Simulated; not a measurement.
**Simulated STM of Pd(100)-(3x1)-Ag surface alloy**

Aim: Tersoff-Hamann images and vacuum spectra of Pd(100)-(3x1)-Ag surface alloy.

Program: an electronic-structure code. Level of theory: plane-wave DFT, PBE, built-in PAW, in the first sound run; inputs show where later runs differ. Results are calculated unless marked as measured.

Report form: the programs' logs are mostly left out.

### 1. The starting structure

The cell holds 12 atoms: 11 Pd and 1 Ag. Cell: a = 8.252 Å, b = 2.751 Å, c = 23.231 Å, α = 90.0°, β = 90.0°, γ = 90.0°. Vacuum lies along c.

### 2. Relaxation

The structure is relaxed first, because levels and dipoles at a surface follow the positions of the outer atoms.

Contents of input.yaml:

```yaml
crystal:
  lattice:
    - [8.2519361364, 0.0, 0.0]
    - [0.0, 2.7506453788, 0.0]
    - [0.0, 0.0, 23.231]
  atoms:
    - { symbol: Pd, position: [0.16666667, 0.5, 0.3658904051] }
    - { symbol: Pd, position: [0.5, 0.5, 0.3658904051] }
    - { symbol: Pd, position: [0.83333333, 0.5, 0.3658904051] }
    - { symbol: Pd, position: [0.0, 0.0, 0.4496147389] }
    - { symbol: Pd, position: [0.33333333, 0.0, 0.4496147389] }
    - { symbol: Pd, position: [0.66666667, 0.0, 0.4496147389] }
    - { symbol: Pd, position: [0.16666667, 0.5, 0.5333390728] }
    - { symbol: Pd, position: [0.5, 0.5, 0.5333390728] }
    - { symbol: Pd, position: [0.83333333, 0.5, 0.5333390728] }
    - { symbol: Pd, position: [0.0, 0.0, 0.6170634067] }
    - { symbol: Pd, position: [0.33333333, 0.0, 0.6170634067] }
    - { symbol: Ag, position: [0.66666667, 0.0, 0.6341095949] }
kpoints:
  mp_grid: { grid: [4, 10, 1] }
hamiltonian:
  xc: pbe
scf:
  occupations: { method: fermi_dirac, width: 0.1 }
  convergence: { dr2_threshold: 1.0e-08 }
efield:
  axis: 3
  dipole_correction: true
  ramp_position: 0.97
  ramp_width: 0.06
relax:
  f_tol: 0.015
  max_steps: 90
  constraints: [{ sites: [0, 1, 2, 3, 4, 5] }]
output:
  write_potential: true
  write_density: true
  volumetric_format: npy
```

Command:

```console
$ dft run input.yaml --threads 8 --pin off --max-ram 12288MiB --backend cpu --events-out ev --progress --plain --runs-dir out
```

Elapsed: 2.1 min, on 8 threads of Arm Neoverse N1, shared host; peak memory 3.1 GiB; 16 min of CPU time.

Relaxation path:

```
step  energy less that of the first step (eV)  largest force component (eV/Å)
   1                                   0.0000                          0.5306
   2                                  -0.0796                          0.4238
   3                                  -0.1061                          0.0214
   4                                  -0.1063                          0.0038
```

Forces are held to the 4 operations that the run works with; a distortion that breaks them can't arise in this run.

The atoms that moved most (Å):

```
atom      dx     dy      dz  length
Ag12   0.000  0.000  -0.127   0.127
Pd10   0.030  0.000   0.087   0.092
Pd11  -0.030  0.000   0.087   0.092
 Pd8   0.014  0.000   0.080   0.081
 Pd9  -0.014  0.000   0.080   0.081
 Pd7   0.000  0.000   0.038   0.038
```

Numbers from this step:

```
energy at zero smearing        : -84287.9573 eV
work function, upper face      : 4.910 eV
work function, lower face      : 5.097 eV
dipole along the normal        : 0.02336 e·Å
step between the vacuum levels : -0.1863 eV
```

The relaxation took 4 steps and lowered the energy by 0.11 eV; the largest force on the free atoms ends at 0.0038 eV/Å.

The work function of the upper face is 4.91 eV.

### 3. Images and spectra

This step: plane-wave DFT, PBE, built-in PAW; Tersoff-Hamann images.

In the Tersoff-Hamann model the current follows the density of the states between the Fermi level and the bias, at the tip's place. That density is a faint tail, so the mesh is dense, empty bands are added and converged tightly, and narrow windows give the spectrum.

Contents of input.yaml:

```yaml
crystal:
  lattice:
    - [8.2519361364, 0.0, 0.0]
    - [0.0, 2.7506453788, 0.0]
    - [0.0, 0.0, 23.231]
  atoms:
    - { symbol: Pd, position: [0.1666666667, 0.5, 0.3658904051] }
    - { symbol: Pd, position: [0.5000000017, 0.5, 0.3658904051] }
    - { symbol: Pd, position: [0.8333333317, 0.5, 0.3658904051] }
    - { symbol: Pd, position: [1.7e-09, 0.0, 0.4496147389] }
    - { symbol: Pd, position: [0.3333333317, 0.0, 0.4496147389] }
    - { symbol: Pd, position: [0.6666666667, 0.0, 0.4496147389] }
    - { symbol: Pd, position: [0.1666666667, 0.5, 0.5349787876] }
    - { symbol: Pd, position: [0.501715367, 0.5, 0.5367769376] }
    - { symbol: Pd, position: [0.8316179663, 0.5, 0.5367769376] }
    - { symbol: Pd, position: [0.0036762715, 0.0, 0.6208226326] }
    - { symbol: Pd, position: [0.3296570619, 0.0, 0.6208226326] }
    - { symbol: Ag, position: [0.6666666667, 0.0, 0.628640411] }
kpoints:
  mp_grid: { grid: [8, 22, 1] }
hamiltonian:
  xc: pbe
scf:
  occupations: { method: fermi_dirac, width: 0.05 }
  convergence: { dr2_threshold: 1.0e-09 }
  n_extra_bands: 25
efield:
  axis: 3
  dipole_correction: true
  ramp_position: 0.97
  ramp_width: 0.06
output:
  band_densities:
    - { e_range: [-0.2, 0] }
    - { e_range: [-0.7, 0] }
    - { e_range: [-1.5, 0] }
    - { e_range: [0, 0.2] }
    - { e_range: [0, 0.7] }
    - { e_range: [0, 1.5] }
    - { e_range: [-2.0, -1.8] }
    - { e_range: [-1.8, -1.6] }
    - { e_range: [-1.6, -1.4] }
    - { e_range: [-1.4, -1.2] }
    - { e_range: [-1.2, -1.0] }
    - { e_range: [-1.0, -0.8] }
    - { e_range: [-0.8, -0.6] }
    - { e_range: [-0.6, -0.4] }
    - { e_range: [-0.4, -0.2] }
    - { e_range: [0.2, 0.4] }
    - { e_range: [0.4, 0.6] }
    - { e_range: [0.6, 0.8] }
    - { e_range: [0.8, 1.0] }
    - { e_range: [1.0, 1.2] }
    - { e_range: [1.2, 1.4] }
    - { e_range: [1.4, 1.6] }
    - { e_range: [1.6, 1.8] }
    - { e_range: [1.8, 2.0] }
  band_residual_tolerance: 0.0001
  dos: { projected: true, e_range: [-5, 4] }
  write_potential: true
  write_density: true
  volumetric_format: npy
```

Wall time 3.1 min (8 threads); peak memory 5.8 GiB.

This step gave:

| Quantity | Value |
| --- | --- |
| energy at zero smearing | -84287.8915 eV |
| work function, upper face | 4.925 eV |
| work function, lower face | 5.118 eV |
| dipole along the normal | 0.02422 e·Å |
| decay constant at -0.2 V | 1.158 Å⁻¹ |
| decay constant at -0.7 V | 1.227 Å⁻¹ |
| decay constant at -1.5 V | 1.252 Å⁻¹ |
| decay constant at +0.2 V | 1.166 Å⁻¹ |
| decay constant at +0.7 V | 1.148 Å⁻¹ |
| decay constant at +1.5 V | 1.046 Å⁻¹ |
| step between the vacuum levels | -0.1931 eV |

Tip height over the top atom over a1 and a2. Constant current at the density 4.671e-04 e/Å^3, sample bias +0.7 V.

Ten even steps from '_' (2.39 Å) to '@' (2.61 Å):
```
##**++==------==++**####****++++**##%%@@@@@@%%##**++++****##
****++==------==++********++++++**##%%@@@@@@%%##**++++++****
****++==--::--==++********++++++++##%%@@@@@@%%##++++++++****
**++==--::::::--==++****++======++**##%%%%%%##**++======++**
++++==--::..::--==++++++++==--====**##%%%%%%##**====--==++++
====--::......::--========------==++**######**++==------====
====--::..__..::--======----::::--==****##****==--::::----==
----::..______..::--------::::::--==++******++==--::::::----
----::..______..::--------::::::--==++******++==--::::::----
----::..______..::------::::..::::==++******++==::::..::::--
----::..______..::--------::::::--==++******++==--::::::----
----::..______..::--------::::::--==++******++==--::::::----
====--::..__..::--======----::::--==****##****==--::::----==
====--::......::--========------==++**######**++==------====
++++==--::..::--==++++++++==--====**##%%%%%%##**====--==++++
**++==--::::::--==++****++======++**##%%%%%%##**++======++**
****++==--::--==++********++++++++##%%@@@@@@%%##++++++++****
****++==------==++********++++++**##%%@@@@@@%%##**++++++****
##**++==------==++**####****++++**##%%@@@@@@%%##**++++****##
##**++==------==++**####****++++**##%%@@@@@@%%##**++++****##
```
Columns: a1 from 0 to 0.967; rows upwards: a2 from 0 to 0.95.

Tip height over the top atom over a1 and a2. Constant current at the density 7.127e-05 e/Å^3, sample bias +1.5 V.

Ten even steps from '0' (3.91 Å) to '9' (4.11 Å):
```
211100011122345678999998765432
211000001122345678999998765432
211000001122345678999998765432
211000001122345678999998765432
211000001122334578899988754332
111000001112334568899988654332
110000000112334567899987654332
110000000112234567899987654322
110000000112234567899987654322
110000000112234567899987654322
110000000112234567899987654322
110000000112234567899987654322
110000000112334567899987654332
111000001112334568899988654332
211000001122334578899988754332
211000001122345678999998765432
211000001122345678999998765432
211000001122345678999998765432
211100011122345678999998765432
211100011122345678999998765432
```
Columns: a1 from 0 to 0.967; rows upwards: a2 from 0 to 0.95.

Tip height over the top atom over a1 and a2. Constant current at the density 6.647e-06 e/Å^3, sample bias -0.2 V.

Ten even steps from '_' (3.90 Å) to '@' (4.08 Å):
```
==--::..........::--==++++****##%%%%@@@@@@@@@@%%%%##****++++
==--::..........::--==++++****##%%%%@@@@@@@@@@%%%%##****++++
==--::..........::--====++****##%%%%@@@@@@@@@@%%%%##****++==
----::....__....::----==++++**####%%@@@@@@@@@@%%####**++++==
--::::..______..::::--==++++**####%%@@@@@@@@@@%%####**++++==
--::....______....::--====++****##%%%%@@@@@@%%%%##****++====
--::....______....::--====++****##%%%%@@@@@@%%%%##****++====
--::..__________..::----==++++**##%%%%@@@@@@%%%%##**++++==--
--::..__________..::----==++++**####%%%%@@%%%%####**++++==--
--::..__________..::----==++++**####%%%%@@%%%%####**++++==--
--::..__________..::----==++++**####%%%%@@%%%%####**++++==--
--::..__________..::----==++++**##%%%%@@@@@@%%%%##**++++==--
--::....______....::--====++****##%%%%@@@@@@%%%%##****++====
--::....______....::--====++****##%%%%@@@@@@%%%%##****++====
--::::..______..::::--==++++**####%%@@@@@@@@@@%%####**++++==
----::....__....::----==++++**####%%@@@@@@@@@@%%####**++++==
==--::..........::--====++****##%%%%@@@@@@@@@@%%%%##****++==
==--::..........::--==++++****##%%%%@@@@@@@@@@%%%%##****++++
==--::..........::--==++++****##%%%%@@@@@@@@@@%%%%##****++++
==--::::......::::--==++++****##%%%%@@@@@@@@@@%%%%##****++++
```
Columns: a1 from 0 to 0.967; rows upwards: a2 from 0 to 0.95.

Tip height over the top atom over a1 and a2. Constant current at the density 6.017e-04 e/Å^3, sample bias -0.7 V.

Values in Å, 12 rows by 16 columns, each cell a mean:
```
2.62 2.57 2.51 2.51 2.58 2.62 2.60 2.53 2.48 2.49 2.52 2.51 2.48 2.48 2.54 2.60
2.60 2.55 2.49 2.50 2.56 2.60 2.58 2.52 2.46 2.47 2.50 2.50 2.47 2.47 2.52 2.59
2.58 2.53 2.46 2.47 2.54 2.58 2.56 2.49 2.44 2.45 2.48 2.48 2.45 2.44 2.50 2.56
2.55 2.49 2.43 2.44 2.50 2.55 2.53 2.46 2.41 2.42 2.45 2.45 2.42 2.41 2.47 2.53
2.52 2.47 2.40 2.41 2.48 2.52 2.50 2.44 2.38 2.40 2.43 2.43 2.39 2.39 2.44 2.51
2.51 2.45 2.39 2.39 2.46 2.51 2.49 2.42 2.37 2.39 2.42 2.41 2.38 2.38 2.43 2.50
2.51 2.46 2.39 2.40 2.47 2.51 2.50 2.43 2.38 2.39 2.42 2.42 2.39 2.38 2.44 2.50
2.54 2.48 2.42 2.42 2.49 2.54 2.52 2.45 2.40 2.41 2.44 2.44 2.41 2.40 2.46 2.52
2.56 2.51 2.45 2.46 2.52 2.56 2.54 2.48 2.42 2.44 2.47 2.46 2.43 2.43 2.49 2.55
2.59 2.54 2.48 2.49 2.55 2.59 2.57 2.51 2.45 2.46 2.50 2.49 2.46 2.46 2.52 2.58
2.61 2.56 2.50 2.51 2.57 2.61 2.59 2.53 2.47 2.48 2.51 2.51 2.48 2.48 2.53 2.60
2.62 2.57 2.51 2.52 2.58 2.62 2.60 2.53 2.48 2.49 2.52 2.52 2.49 2.49 2.54 2.61
```
Columns: a1 from 0 to 0.967; rows upwards: a2 from 0 to 0.95.

Density over a1 and a2. Constant height 4 Å over the top atom, sample bias -0.2 V.

Ten even steps from '_' (5.31 × 1e-6 e/Å³) to '@' (8.05 × 1e-6 e/Å³):
```
--::::....__....::::--==++++**####%%@@@@@@@@@@%%####**++++==
--::::....__....::::--==++++**####%%@@@@@@@@@@%%####**++++==
--::::..______..::::--====++****##%%@@@@@@@@@@%%##****++====
--::....______....::--====++****##%%%%@@@@@@%%%%##****++====
--::....______....::----==++++**##%%%%@@@@@@%%%%##**++++==--
::::..__________..::::--====++**####%%@@@@@@%%####**++====--
::::..__________..::::--====++****##%%%%@@%%%%##****++====--
::....__________....::--====++****##%%%%%%%%%%##****++====--
::....__________....::----==++++**##%%%%%%%%%%##**++++==----
::....__________....::----==++++**##%%%%%%%%%%##**++++==----
::....__________....::----==++++**##%%%%%%%%%%##**++++==----
::....__________....::--====++****##%%%%%%%%%%##****++====--
::::..__________..::::--====++****##%%%%@@%%%%##****++====--
::::..__________..::::--====++**####%%@@@@@@%%####**++====--
--::....______....::----==++++**##%%%%@@@@@@%%%%##**++++==--
--::....______....::--====++****##%%%%@@@@@@%%%%##****++====
--::::..______..::::--====++****##%%@@@@@@@@@@%%##****++====
--::::....__....::::--==++++**####%%@@@@@@@@@@%%####**++++==
--::::....__....::::--==++++**####%%@@@@@@@@@@%%####**++++==
--::::..........::::--==++++**####%%@@@@@@@@@@%%####**++++==
```
Columns: a1 from 0 to 0.967; rows upwards: a2 from 0 to 0.95.

The local density of states 4 A over the top atom by energy, zero at the Fermi level; values in e/(Å³ eV):

```
energy (eV)  mean over the cell  over Ag (atom 12)  over Pd (atom 10)
      -1.90              5.6e-6             9.2e-6             4.1e-6
      -1.70              5.0e-6             8.4e-6             3.3e-6
      -1.50              5.0e-6             7.8e-6             3.8e-6
      -1.30              6.5e-6             8.0e-6             6.0e-6
      -1.10              1.3e-5             1.9e-5             1.1e-5
      -0.90              2.2e-5             2.6e-5             2.1e-5
      -0.70              2.2e-5             2.0e-5             2.5e-5
      -0.50              2.2e-5             1.9e-5             2.6e-5
      -0.30              1.4e-5             1.4e-5             1.5e-5
      -0.10              3.3e-5             4.0e-5             3.2e-5
       0.10              2.1e-5             2.2e-5             2.2e-5
       0.30              2.4e-5             2.7e-5             2.4e-5
       0.50              3.5e-5             4.0e-5             3.5e-5
       0.70              2.1e-5             2.8e-5             1.8e-5
       0.90              3.8e-5             5.2e-5             3.4e-5
       1.10              7.1e-5             9.7e-5             6.0e-5
       1.30              8.8e-5             1.2e-4             7.8e-5
       1.50              9.4e-5             9.2e-5             9.8e-5
       1.70              1.5e-4             2.1e-4             1.3e-4
       1.90              5.4e-5             4.2e-5             6.1e-5
```

States from -1.5 to 0 eV. Table of planar mean of the window's density by height over the top atom:

```
height over the top atom (Å)  planar mean of the window's density (e/Å³)
                        1.50                                      0.0125
                        1.75                                     0.00685
                        2.00                                     0.00373
                        2.25                                     0.00203
                        2.50                                     0.00111
                        2.75                                      6.0e-4
                        3.00                                      3.3e-4
                        3.25                                      1.8e-4
                        3.50                                      9.4e-5
                        3.75                                      5.1e-5
                        4.00                                      2.7e-5
                        4.25                                      1.4e-5
                        4.50                                      7.7e-6
                        4.75                                      4.1e-6
                        5.00                                      2.2e-6
                        5.25                                      1.2e-6
                        5.50                                      6.2e-7
                        5.75                                      3.3e-7
                        6.00                                      1.8e-7
                        6.25                                      9.4e-8
                        6.50                                      5.0e-8
                        6.75                                      2.7e-8
                        7.00                                      1.5e-8
```

Projected DOS per atom over height of the atomic layer and energy from the Fermi level. Layers: Pd3 Pd3 Pd3 AgPd2 from below.

Ten even steps from '_' (0.01 states/eV) to '@' (2.79 states/eV), each cell a mean:
```
________
________
________
________
________
________
________
________
..______
++**++--
%%%%####
@@****##
%%++##**
@@++++##
@@++++##
%%%%%%##
****##**
==++++##
++****##
++%%++##
::%%%%##
__----==
```
Columns: height of the atomic layer (Å) from 8.5 to 14.5; rows upwards: energy from the Fermi level (eV) from -4.97 to 3.92.

Band density in the ca plane at fractional y = 0.000, with atoms of Pd and Ag within 0.2 Å of it.

Values in Å⁻³, 12 rows by 16 columns, each cell a mean:
```
0.00 0.00 0.00 0.13 0.17 0.01 0.00 0.05 0.10 0.01 0.00 0.00 0.00 0.00 0.00 0.00
0.00 0.00 0.00 0.01 0.01 0.00 0.00 0.01 0.01 0.00 0.00 0.00 0.00 0.00 0.00 0.00
0.00 0.00 0.00 0.02 0.03 0.00 0.00 0.00 0.01 0.00 0.00 0.00 0.00 0.00 0.00 0.00
0.00 0.00 0.00 0.10 0.19 0.01 0.00 0.01 0.02 0.00 0.00 0.00 0.00 0.00 0.00 0.00
0.00 0.00 0.00 0.09 0.15 0.01 0.00 0.00 0.02 0.00 0.00 0.00 0.00 0.00 0.00 0.00
0.00 0.00 0.00 0.01 0.01 0.00 0.00 0.00 0.00 0.00 0.00 0.00 0.00 0.00 0.00 0.00
0.00 0.00 0.00 0.03 0.04 0.00 0.00 0.01 0.02 0.01 0.00 0.00 0.00 0.00 0.00 0.00
0.00 0.00 0.00 0.14 0.22 0.01 0.00 0.07 0.13 0.01 0.00 0.00 0.00 0.00 0.00 0.00
0.00 0.00 0.00 0.10 0.20 0.01 0.00 0.09 0.09 0.01 0.00 0.00 0.00 0.00 0.00 0.00
0.00 0.00 0.00 0.01 0.02 0.00 0.00 0.01 0.01 0.00 0.00 0.00 0.00 0.00 0.00 0.00
0.00 0.00 0.00 0.02 0.04 0.00 0.00 0.02 0.02 0.00 0.00 0.00 0.00 0.00 0.00 0.00
0.00 0.00 0.00 0.12 0.24 0.01 0.00 0.10 0.12 0.01 0.00 0.00 0.00 0.00 0.00 0.00
```
Columns run along c (16.0 Å, from fractional 0.28 to 0.97 of the cell), rows up along a (8.3 Å). Atoms in or near the plane, at fractional coordinates: Pd at (0.45, 0.00), Pd at (0.45, 0.33), Pd at (0.45, 0.67), Pd at (0.62, 0.00), Pd at (0.62, 0.33), Ag at (0.63, 0.67).

(Continued in part 2 of 2.)

[Logs are printed without paths, hosts, clocks, repeated set-up lines and the standing remarks that a program may print on its own settings, such as how far it seeks lower states.]

[Hosts, paths, dates, database ids (printed as entryN), source tags and the programs' standing remarks are cut or masked in the printed files.]
